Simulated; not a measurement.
## LiPbBr3 (model cell, started as cubic perovskite with Pb in the octahedra), mode at Γ of 13.7i cm⁻¹, pattern of space group no. 146: energy from the parent against largest atomic shift, fitted and tested on a withheld row

System: LiPbBr3 (model cell, started as cubic perovskite with Pb in the octahedra), mode at Γ of 13.7i cm⁻¹, pattern of space group no. 146, 1 Li, 1 Pb and 3 Br in the cell. Cell as run: a = 5.861, b = 5.861, c = 5.861 Å, angles 85.5, 85.5, 85.5°, 5 atoms. From the study “LiPbBr3 in R3m, a phase reached by a soft mode: a soft mode frozen in”.

Method: DFT LDA, scalar-relativistic, plane waves, PAW; PAW set soft_1. Settings shared by all rows: cutoff 420 eV. How so shallow a well moves with the k mesh was not tested. Each path keeps the symmetry of its pattern, so a lower phase may lie along a pattern not tried. Spin-orbit coupling is left out, which can matter for the heavy elements here. The starting cell was built on a prototype and not taken from a measurement, so the phase need not exist.

Computed values, one withheld:

| largest atomic shift (Å) | energy from the parent (meV/atom) |
| --- | --- |
| 0 | 0.000 |
| 0.04 | -0.026 |
| 0.08 | -0.102 |
| 0.14 | -0.286 |
| 0.22 | ? |
| 0.32 | -0.631 |
| 0.45 | 0.709 |
| 0.6 | 6.317 |

**Question.** Choose a law, fit it, and give the withheld energy from the parent (largest atomic shift = 0.22 Å).

**Law.** Measured from the parent, where it is zero, the energy is expanded in even powers of the amplitude, as for a mode whose two signs are alike. In symbols, E = c2 u² + c4 u⁴ + c6 u⁶, with energy from the parent in meV/atom.

**Fit.** Least squares on 6 rows gives c2 = -16.6393, c4 = 105.241 and c6 = -28.5512.

| largest atomic shift (Å) | computed | fit | computed − fit |
| --- | --- | --- | --- |
| 0.04 | -0.026 | -0.0264 | 0.0004 |
| 0.08 | -0.102 | -0.1022 | 0.0002 |
| 0.14 | -0.286 | -0.2859 | -0.0001 |
| 0.32 | -0.631 | -0.6310 | 0.0000 |
| 0.45 | 0.709 | 0.7090 | 0.0000 |
| 0.6 | 6.317 | 6.3170 | 0.0000 |

The quadratic term is negative, so the parent is unstable along this mode; the fit's minimum lies at u = 0.286 Å, 0.673 meV/atom down.

**Prediction.** At largest atomic shift = 0.22 Å the law predicts -0.5620 meV/atom. The computed value is -0.563 meV/atom, 0.0010 below the prediction. The row lies between fitted rows, so this is an interpolation. The miss is 5.7 times the rms residual of the fit, 0.0002.

Measured cost of this study's runs, whether or not they are used above (LDA, LiPbBr3, cutoff 420 eV), all on 4 threads of Arm Neoverse V1, shared host:

| run | atoms | k-mesh | q-mesh | runs | wall time |
| --- | --- | --- | --- | --- | --- |
| SCF | 5 | 4×4×4 to 9×9×9 | – | 36 | 1.2 to 17 s each |
| cell relaxation | 5 | 4×4×4 to 9×9×9 | – | 10 | 2.3 s to 2.6 min each |
| DFPT phonons | 5 | 4×4×4 to 9×9×9 | various | 6 | 43 s to 8.8 min each |
| SCF | 10 | 8×8×8 | – | 25 | 9.1 to 38 s each |
| cell relaxation | 10 | 6×6×6 to 8×8×8 | – | 6 | 27 s to 7.8 min each |

[Hosts, paths, dates, database ids (printed as entryN), source tags and the programs' standing remarks are cut or masked in the printed files.]
